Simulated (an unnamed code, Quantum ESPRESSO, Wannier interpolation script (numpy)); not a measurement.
## 1 ML Ni on Ta(110), 1 substrate layers: intrinsic spin Hall effect

Wanted: a Wannier model of 1 ML Ni on Ta(110), 1 substrate layers with spin–orbit coupling and its spin Hall conductivity.

Program: the unnamed code. Level of theory: PBE, plane waves, spinors with spin–orbit coupling; Wannier interpolation. Results are calculated unless marked as measured.

**1. The structure**

The cell holds 2 atoms: 1 Ta and 1 Ni. Its edges and angles: a = 2.860 Å, b = 2.860 Å, c = 16.098 Å, α = 90.0°, β = 90.0°, γ = 109.5°. pseudomorphic film on a typed substrate lattice, hard-sphere layer spacings, unrelaxed, 14 A of vacuum. Vacuum lies along c.

 

**2. The state with spin–orbit coupling**

Without spin–orbit coupling the anomalous Hall conductivity of a collinear magnet vanishes, so the run uses two-component states. It also sets the energy scale for the windows of the Wannier step. With the coupling on, the direction of the moments lowers the symmetry and decides which components may be finite. A path through the zone is solved too, as a test for the model.

Starting order: parallel moments, majority spin along (0.00, 0.00, 1.00).

The input, input.yaml:

```yaml
crystal:
  lattice:
    - [1.65128, -2.335263, 0.0]
    - [1.65128, 2.335263, 0.0]
    - [0.0, 0.0, 16.0982]
  atoms:
    - { symbol: Ta, position: [0.0, 0.0, 0.434831] }
    - { symbol: Ni, position: [0.5, 0.5, 0.565169], spin: 1.0, spin_axis: [0.0, 0.0, 1.0] }
kpoints:
  mp_grid: { grid: [8, 8, 1] }
  band_path:
    path:
      - [0.0, 0.0, 0.0]
      - [0.5, -0.5, 0.0]
      - [0.6250000459, -0.3749999541, 0.0]
      - [0.3749999541, 0.3749999541, 0.0]
      - [0.0, 0.0, 0.0]
      - [0.5, 0.0, 0.0]
    npoints: 15
scf:
  occupations: { method: fermi_dirac, width: 0.05 }
  n_extra_bands: 23
  max_iter: 120
hamiltonian:
  xc: pbe
  pseudopotentials: { kind: nc_fr }
magnetization:
  noncollinear: true
  spin_orbit: true
basis:
  ecutwfc: 1070.0
output:
  write_bands: true
  eigenvalues: true
checkpoint:
  write: ck
```

Run with:

```bash
$ dft run input.yaml --threads 2 --pin off --max-ram 6144MiB --backend cpu --events-out ev --progress --plain --runs-dir out
```

Numbers of over 12 decimals in the logs are rounded to 6 here.

Log:

```text
Warning: basis.ecutwfc = 1070 eV is below the records' recommended 1333.357926 eV, and the density's cutoff is lower with it unless basis.ecutrho_ratio is high enough to keep the records' density cutoff: compare with a run at a higher cutoff
scf.n_extra_bands = 23 over 31 filled bands (N_el = 31.0): the run solves 54 bands
Engine: dft, aarch64-unknown-linux-gnu
Pseudopotentials: kind: nc_fr
Pseudopotential: Ta, nc_fr, valence charge 13, recommended cutoff 789.130201 eV (normal), Ta.nc_fr.paw (PseudoDojo's, or run here from an input of PseudoDojo's: the run reads no file of this project's for it)
Pseudopotential: Ni, nc_fr, valence charge 18, recommended cutoff 1333.357926 eV (normal), Ni.nc_fr.paw (PseudoDojo's, or run here from an input of PseudoDojo's: the run reads no file of this project's for it)
Functional definition: PBE
  parameter kappa = 0.804
  parameter beta = 0.066725
  exchange = pbe_x(kappa = kappa, mu = beta*pi^2/3)
  correlation = pbe_c(beta = beta)
Crystal: 2 atoms, lattice volume = 124.155 Å³
Basis set: ecut = 1070 eV, 9913 PW (Γ)
Bands: 54, of which v1, the nominal top of the filled ones, is band 31 counted from 1 (30 counted from 0)
Symmetry: 2 space group operations + 2 with time reversal
Magnetic group: BNS 35.168 (UNI 266), of the structure as read, at distance tolerance 5.0e-5 Å
k-points: 21 of 64 (time reversal used)
Projection manifold: j_resolved (fully-relativistic pseudo-atomic orbitals)
Non-local potential: Ta, projectors of the file, l = 0: 2, l = 1: 4, l = 2: 4, l = 3: 4
Non-local potential: Ni, projectors of the file, l = 0: 2, l = 1: 4, l = 2: 4
Initial density: superposition of atomic densities (neutral atoms: chi_scale 0, normalization atom)
Starting moments: Σ|m| = 1 μB on 1 of 2 sites
Initial wavefunctions: pseudopotential atomic-orbital guess
Functional: x = pbe(κ = 0.804, μ = 0.219515), c = pbe(β = 0.066725)
SCF iter   1: F=—  HF=-6340.180686 eV  |F-HF|=—  |Δ(HF+E_count)|=         —  Δρ=9.97e-2  dr2=2.28e1  dr2_m=1.18e0  ethr=3.10e-3  |M|=1.40e-1 ∫|m|=1.90e-1 μB  |m|>n=1.2e-1 m-floor=1.2e-1 τ_xc=0.0e0 mc-row=1.2e-1  β_m=0.30  ⟨swp⟩=10.1  Hψ=7623  notcnv=0  defer=230
preconditioner: auto → none  [metal: Δε(μ)=0.038 eV  Ē_g=9.688 eV  σ=0.050 eV  W_gap=0.18  n_scr=10 (ndim 8)  ℏωp=12.9 eV  f_vac=0.610  D(μ)=2.94/eV (n_scr^D=10)  sad-step TF]
SCF iter   2: F=—  HF=-6338.941557 eV  |F-HF|=—  |Δ(HF+E_count)|=    1.24e0  Δρ=9.16e-2  dr2=1.70e1  dr2_m=1.11e-1  ethr=3.10e-3  |M|=6.31e-1 ∫|m|=7.89e-1 μB  |m|>n=5.4e-2 m-floor=5.5e-2 τ_xc=4.2e-5 mc-row=5.5e-2 uncertified=8  β_m=1.00  ⟨swp⟩=3.0  Hψ=2328  notcnv=0  defer=282
SCF iter   3: F=—  HF=-6338.351624 eV  |F-HF|=—  |Δ(HF+E_count)|=   5.90e-1  Δρ=5.41e-2  dr2=1.08e1  dr2_m=4.28e-1  ethr=3.10e-3  |M|=1.21e-1 ∫|m|=2.64e-1 μB  |m|>n=6.5e-2 m-floor=6.5e-2 τ_xc=4.9e-4 mc-row=6.5e-2 uncertified=96  β_m=0.30  ⟨swp⟩=4.0  Hψ=2541  notcnv=0  defer=284
SCF iter   4: F=—  HF=-6337.918883 eV  |F-HF|=—  |Δ(HF+E_count)|=   4.33e-1  Δρ=3.00e-2  dr2=3.71e0  dr2_m=5.08e-3  ethr=3.10e-3  |M|=4.60e-1 ∫|m|=6.18e-1 μB  |m|>n=4.7e-2 m-floor=5.1e-2 τ_xc=3.2e-4 mc-row=5.1e-2 uncertified=182  β_m=0.30  ⟨swp⟩=2.2  Hψ=1498  notcnv=0  defer=286
SCF iter   5: F=—  HF=-6337.921426 eV  |F-HF|=—  |Δ(HF+E_count)|=   2.54e-3  Δρ=2.61e-2  dr2=3.32e0  dr2_m=1.46e-1  ethr=3.10e-3  |M|=1.68e-1 ∫|m|=3.25e-1 μB  |m|>n=4.2e-2 m-floor=4.4e-2 τ_xc=4.9e-4 mc-row=4.4e-2 uncertified=137  β_m=0.30  ⟨swp⟩=2.0  Hψ=1373  notcnv=0  defer=282
SCF iter   6: F=—  HF=-6337.807356 eV  |F-HF|=—  |Δ(HF+E_count)|=   1.14e-1  Δρ=9.59e-3  dr2=2.17e-1  dr2_m=1.43e-2  ethr=3.10e-3  |M|=3.14e-1 ∫|m|=4.43e-1 μB  |m|>n=3.8e-3 m-floor=4.3e-3 τ_xc=4.5e-4 mc-row=4.3e-3 uncertified=1693  β_m=0.30  ⟨swp⟩=1.7  Hψ=1130  notcnv=0  defer=278
SCF iter   7: F=—  HF=-6337.810695 eV  |F-HF|=—  |Δ(HF+E_count)|=   3.34e-3  Δρ=1.17e-2  dr2=2.51e-1  dr2_m=3.91e-2  ethr=7.00e-4  |M|=2.19e-1 ∫|m|=3.46e-1 μB  |m|>n=4.4e-3 m-floor=5.0e-3 τ_xc=4.9e-4 mc-row=5.0e-3 uncertified=835  β_m=0.30  ⟨swp⟩=1.3  Hψ=1180  notcnv=0  defer=282
SCF iter   8: F=—  HF=-6337.806856 eV  |F-HF|=—  |Δ(HF+E_count)|=   3.84e-3  Δρ=7.20e-3  dr2=2.69e-2  dr2_m=1.47e-2  ethr=7.00e-4  |M|=2.47e-1 ∫|m|=3.62e-1 μB  |m|>n=5.4e-6 m-floor=5.4e-6 τ_xc=4.6e-4 mc-row=5.4e-6 uncertified=7312  β_m=0.30  ⟨swp⟩=1.0  Hψ=936  notcnv=0  defer=282
SCF iter   9: F=—  HF=-6337.807514 eV  |F-HF|=—  |Δ(HF+E_count)|=   6.57e-4  Δρ=7.25e-3  dr2=6.11e-4  dr2_m=1.49e-2  ethr=8.69e-5  |M|=2.23e-1 ∫|m|=3.32e-1 μB  |m|>n=5.4e-6 m-floor=5.4e-6 τ_xc=6.8e-4 mc-row=5.4e-6 uncertified=15740  β_m=0.30  ⟨swp⟩=1.5  Hψ=931  notcnv=0  defer=288
SCF iter  10: F=—  HF=-6337.808954 eV  |F-HF|=—  |Δ(HF+E_count)|=   1.44e-3  Δρ=6.86e-3  dr2=3.88e-5  dr2_m=1.34e-2  ethr=1.97e-6  |M|=2.07e-1 ∫|m|=3.08e-1 μB  |m|>n=0.0e0 m-floor=0.0e0 τ_xc=4.9e-4 mc-row=0.0e0 uncertified=9738  β_m=0.30  ⟨swp⟩=2.0  Hψ=1245  notcnv=0  defer=288
[...]
spin-set hold released at iteration 13 (site moments contracting): the magnetisation degrees of freedom join the quasi-Newton model from the next iteration; the mixer history was flushed
[...]
SCF iter  34: F=—  HF=-6337.818272 eV  |F-HF|=—  |Δ(HF+E_count)|=   1.12e-6  Δρ=6.26e-6  dr2=3.70e-7  dr2_m=1.15e-8  ethr=6.42e-11  |M|=9.69e-3 ∫|m|=9.84e-3 μB  |m|>n=0.0e0 m-floor=0.0e0 τ_xc=1.6e-5 mc-row=0.0e0  β_m=0.70  ⟨swp⟩=8.1  Hψ=5102  notcnv=0  recentre
SCF iter  35: F=—  HF=-6337.818272 eV  |F-HF|=—  |Δ(HF+E_count)|=   5.13e-8  Δρ=5.89e-6  dr2=5.45e-8  dr2_m=1.01e-8  ethr=6.42e-11  |M|=9.12e-3 ∫|m|=9.26e-3 μB  |m|>n=0.0e0 m-floor=0.0e0 τ_xc=9.9e-6 mc-row=0.0e0  β_m=0.52  ⟨swp⟩=3.1  Hψ=4170  notcnv=0
SCF iter  36: F=—  HF=-6337.818272 eV  |F-HF|=—  |Δ(HF+E_count)|=   4.49e-7  Δρ=5.12e-6  dr2=1.26e-7  dr2_m=4.12e-9  ethr=6.42e-11  |M|=5.07e-3 ∫|m|=5.15e-3 μB  |m|>n=0.0e0 m-floor=0.0e0 τ_xc=3.6e-6 mc-row=0.0e0  β_m=0.40  ⟨swp⟩=7.6  Hψ=4778  notcnv=0
SCF iter  37: F=—  HF=-6337.818272 eV  |F-HF|=—  |Δ(HF+E_count)|=   1.96e-7  Δρ=1.00e-5  dr2=3.19e-7  dr2_m=1.99e-9  ethr=6.42e-11  |M|=3.49e-4 ∫|m|=3.87e-4 μB  |m|>n=0.0e0 m-floor=0.0e0 τ_xc=3.8e-7 mc-row=0.0e0  β_m=0.29  ⟨swp⟩=4.0  Hψ=2474  notcnv=0  recentre
SCF iter  38: F=—  HF=-6337.818272 eV  |F-HF|=—  |Δ(HF+E_count)|=   3.35e-8  Δρ=4.34e-6  dr2=2.36e-8  dr2_m=5.63e-9  ethr=6.42e-11  |M|=1.27e-3 ∫|m|=1.30e-3 μB  |m|>n=0.0e0 m-floor=0.0e0 τ_xc=1.4e-6 mc-row=0.0e0  β_m=0.49  ⟨swp⟩=4.7  Hψ=4322  notcnv=0
SCF iter  39: F=—  HF=-6337.818272 eV  |F-HF|=—  |Δ(HF+E_count)|=   1.51e-8  Δρ=3.42e-6  dr2=2.53e-8  dr2_m=3.46e-9  ethr=6.42e-11  |M|=1.97e-3 ∫|m|=2.01e-3 μB  |m|>n=0.0e0 m-floor=0.0e0 τ_xc=1.4e-6 mc-row=0.0e0  β_m=0.61  ⟨swp⟩=5.0  Hψ=3346  notcnv=0
SCF iter  40: F=—  HF=-6337.818272 eV  |F-HF|=—  |Δ(HF+E_count)|=   4.10e-8  Δρ=1.08e-6  dr2=1.18e-9  dr2_m=3.40e-10  ethr=6.42e-11  |M|=4.31e-5 ∫|m|=9.31e-5 μB  |m|>n=0.0e0 m-floor=0.0e0 τ_xc=4.7e-8 mc-row=0.0e0  β_m=0.67  ⟨swp⟩=6.0  Hψ=3705  notcnv=0
SCF iter  41: F=—  HF=-6337.818272 eV  |F-HF|=—  |Δ(HF+E_count)|=  2.86e-10  Δρ=5.59e-7  dr2=7.02e-11  dr2_m=9.06e-11  ethr=3.79e-12  |M|=2.49e-4 ∫|m|=2.56e-4 μB  |m|>n=0.0e0 m-floor=0.0e0 τ_xc=4.1e-8 mc-row=0.0e0  β_m=0.84  ⟨swp⟩=5.0  Hψ=3705  notcnv=0
SCF iter  42: F=—  HF=-6337.818272 eV  |F-HF|=—  |Δ(HF+E_count)|=  1.36e-10  Δρ=3.69e-7  dr2=8.70e-10  dr2_m=3.97e-11  ethr=1.00e-12  |M|=3.11e-4 ∫|m|=3.17e-4 μB  |m|>n=0.0e0 m-floor=0.0e0 τ_xc=1.7e-8 mc-row=0.0e0  β_m=0.84  ⟨swp⟩=4.0  Hψ=2956  notcnv=0
SCF iter  43: F=-6337.818272 eV  HF=-6337.818272 eV  |F-HF|=4.15e-10  |Δ(HF+E_count)|=  2.19e-10  Δρ=3.05e-7  dr2=4.93e-10  dr2_m=1.35e-11  ethr=1.00e-12  |M|=2.54e-4 ∫|m|=2.58e-4 μB  |m|>n=0.0e0 m-floor=0.0e0 τ_xc=3.7e-9 mc-row=0.0e0  ⟨swp⟩=4.0  Hψ=2857  notcnv=0
WARN: the starting moments were not kept: the SCF closed with an absolute magnetisation of 2.5e-4 μB, where they sum to 1 μB in size (1 site). That is at most 0.1 of that sum. Measured as dr2_m measures the in/out step, that magnetisation stands 8.1e-9 eV from none, at or under the dr2_threshold of 1.0e-7 eV: it is no larger than a step whose dr2_m would equal this threshold. The system may hold no moment; this SCF s [...]
SCF 1 converged in 43 iterations: F = -6337.818272 eV  dr2 = 4.93e-10
NSCF: frozen V_eff on 76 k-points
SCF converged after 43 iterations
Magnetization: |M| = 0.0003 μB,  M = (-0.0000, +0.0000, +0.0003) μB
Absolute magnetization: 0.0003 μB (∫|m|)
  site 0: m = (-0.0000, +0.0000, +0.0001) μB, |m| = 0.0001 μB  (R = 1.10 Å)
  site 1: m = (-0.0000, +0.0000, +0.0000) μB, |m| = 0.0000 μB  (R = 1.10 Å)
Free energy (F): -6337.818272 eV
Harris-Foulkes:  -6337.818272 eV  (|F-HF|=4.15e-10)
Internal energy: -6337.789422 eV  (E = F + TS)
E sigma→0 (E₀):  -6337.803847 eV
Entropy (-TS):   -0.028851 eV (-14.425 meV/atom)
Fermi energy:    1.162327 eV
--- Per-component energies (eV) ---
  E_band       = -916.567319
  E_kinetic    = 2615.483233
  E_local      = -22853.800481  (includes V_loc(G=0)·N_el)
  E_nonlocal   = -600.489407
  E_hartree    = 10398.802186
  E_xc         = -982.331269
  E_vxc        = -875.365718  (∫ρ·V_xc dr)
  E_ewald      = 5084.546317
  E_smearing   = -0.028851  (= −TS)
  E_closure    = -0.000000  (closes the sum)
  Σ components = -6337.818272   (vs F -6337.818272, Δ=0.00e0)
--- Band table (eV; the first three rows and the last of 21) ---
  k-point 0: bands = [... 27 lower, 0.2592, 0.5146, 0.5146, 0.5440, 0.5440, 1.0430, 1.0433, 2.3221, ... 19 higher]
  k-point 1: bands = [... 27 lower, 0.3376, 0.3653, 0.4140, 0.7184, 0.7478, 1.1940, 1.2247, 2.1950, ... 19 higher]
  k-point 2: bands = [... 27 lower, 0.2328, 0.4304, 0.4878, 0.8868, 0.9373, 1.4585, 1.5251, 2.5196, ... 19 higher]
  k-point 20: bands = [... 27 lower, 0.6763, 0.9503, 0.9503, 2.7671, 2.7671, 3.2529, 3.2530, 3.3404, ... 19 higher]
```

It took 7.2 min on 2 threads of Arm Neoverse V1, shared host; peak memory 2.1 GiB.

Reading the cycles: dr2 is the Hartree energy of the density residual (eV), the measure of convergence; HF is the Harris–Foulkes estimate of the energy, which meets the free energy F at convergence.

Read from the output:

* Fermi energy: 1.162 eV
* magnetization: 0 μB

Spin moment about the atom, smooth weight 0.5 Å wide by atom:

```tsv
atom	x (μB)	y (μB)	z (μB)	size
Ta1	0.0000	0.0000	0.0001	0.0001
Ni2	0.0000	0.0000	0.0000	0.0000
```

The moments are lost.

The cutoff lies under the one recommended for these potentials, to save time; total energies need not be converged at it.

**3. Overlaps and projections**

The dense sums are done on a tight-binding model made from this coarse mesh. The frozen window covers the Fermi energy, where the model has to be best; the outer window reaches high to give the trial orbitals states to project on.

Trial orbitals: Ta 6s, Ta 6p, Ta 5d, Ni 4s, Ni 4p and Ni 3d (36 spinor functions). The windows are counted from the Fermi energy of the run before: outer to 38.0 eV above it, frozen to 3.0 eV.

input.yaml, the sections that differ from step 2:

```yaml
kpoints:
  mp_grid: { grid: [8, 8, 1] }
checkpoint:
  read: ck
  post_process_only: true
output:
  wannier:
    kmesh: [5, 5, 1]
    projections:
      - { species: Ta, l: s, shell: 6 }
      - { species: Ta, l: p, shell: 6 }
      - { species: Ta, l: d, shell: 5 }
      - { species: Ni, l: s, shell: 4 }
      - { species: Ni, l: p, shell: 4 }
      - { species: Ni, l: d, shell: 3 }
    seedname: w
    disentanglement: { window: [-5.55, 39.16], frozen_window: [-5.55, 4.16] }
# crystal, scf, hamiltonian, magnetization, basis: as in step 2
```

Log:

```text
[...]
Ta: the file doesn't list 6p, so it is added from the neutral free atom
Ni: the file doesn't list 4p, so it is added from the neutral free atom
[...]
Crystal: 2 atoms, lattice volume = 124.155 Å³
Basis set: ecut = 1070 eV, 9913 PW (Γ)
Bands: 54, of which v1, the nominal top of the filled ones, is band 31 counted from 1 (30 counted from 0)
Symmetry: 2 space group operations + 2 with time reversal
[...]
k-points: 21 of 64 (time reversal used)
Projection manifold: j_resolved (fully-relativistic pseudo-atomic orbitals)
[...]
Stability of the state it starts from, as read at its close in the noncollinear treatment: not read negative (Ritz values of 1 − χ₀K, real part plus size of imaginary part, from 0.017 to 0.020, by its mixing steps under the symmetry group of the SCF that read it)
Starting moments: Σ|m| = 1 μB on 1 of 2 sites; this step starts from the density that it was given
[...]
NSCF: frozen V_eff on 21 k-points
SCF 1: post-processed at a frozen density
[...]
WARN: eigensolver did not converge (k=9): 2 band(s) unlocked after 2 eigensolves, warm-restarted (20 sweeps on the last) at ethr=3.97e-12 eV (storage-precision floor; scheduled 1.00e-12 eV) (lowest unlocked band 52, counted from 0; max residual 1.54e-4 eV among the unlocked bands, 1.54e-4 eV over every band; other slots of this pass that fall short are told together in one closing line; warning suppressed until the next SCF loop or pass starts)
the Wannier pass solved 11 of the 25 points of its mesh, and has the states at the others by symmetry: states obtained by the crystal's operations at points that were solved too leave a residual of 3.38e-13 eV (read by the count's bands and the next), within 1.67e-5 eV
[...]
post-processed at a frozen density (a non-self-consistent diagonalisation pass)
Frozen density: held to its close (this run's Kohn–Sham map moves it by 1.003 times the closing residual that it is held to, a close tighter than 2.5e-8 e/Å³ being held as that figure; up to 4 times is held)
Magnetization: |M| = 0.0003 μB,  M = (-0.0000, +0.0000, +0.0003) μB
Absolute magnetization: 0.0003 μB (∫|m|)
  site 0: m = (-0.0000, +0.0000, +0.0001) μB, |m| = 0.0001 μB  (R = 1.10 Å)
  site 1: m = (-0.0000, +0.0000, +0.0000) μB, |m| = 0.0000 μB  (R = 1.10 Å)
Free energy (F): -6337.818272 eV
[...]
Internal energy: -6337.789422 eV  (E = F + TS)
E sigma→0 (E₀):  -6337.803847 eV
Entropy (-TS):   -0.028851 eV (-14.425 meV/atom)
Fermi energy:    1.162327 eV
[...]
--- Band table (eV; the first three rows and the last of 21) ---
  k-point 0: bands = [... 27 lower, 0.2592, 0.5146, 0.5146, 0.5440, 0.5440, 1.0430, 1.0433, 2.3221, ... 19 higher]
  k-point 1: bands = [... 27 lower, 0.3376, 0.3653, 0.4140, 0.7184, 0.7478, 1.1940, 1.2247, 2.1950, ... 19 higher]
  k-point 2: bands = [... 27 lower, 0.2328, 0.4304, 0.4878, 0.8868, 0.9373, 1.4585, 1.5251, 2.5196, ... 19 higher]
  k-point 20: bands = [... 27 lower, 0.6763, 0.9503, 0.9503, 2.7671, 2.7671, 3.2529, 3.2530, 3.3404, ... 19 higher]
```

It took 12 min on 2 threads; peak memory 2.9 GiB.

The run warns that some states missed the solver's threshold; the test on the path below shows whether that reached the model.

The run wrote the overlaps, projections and energies for the next step.

(Continued in part 2 of 2.)

[Logs and program files are shortened in this print: banners, set-up blocks, solver, clock and traceback lines can be left out without a mark of their own.]

[Logs are printed without paths, hosts, clocks, repeated set-up lines and the standing remarks that a program may print on its own settings, such as how far it seeks lower states.]

[Hosts, paths, dates, database ids (printed as entryN), source tags and the programs' standing remarks are cut or masked in the printed files.]

[Where a cell is said to come from a database of computed structures, the database is the Materials Project.]

[Lattice constants of own cells that a recipe calls measured were typed without a cited source.]

[This study's Quantum ESPRESSO runs used version 7.5.]
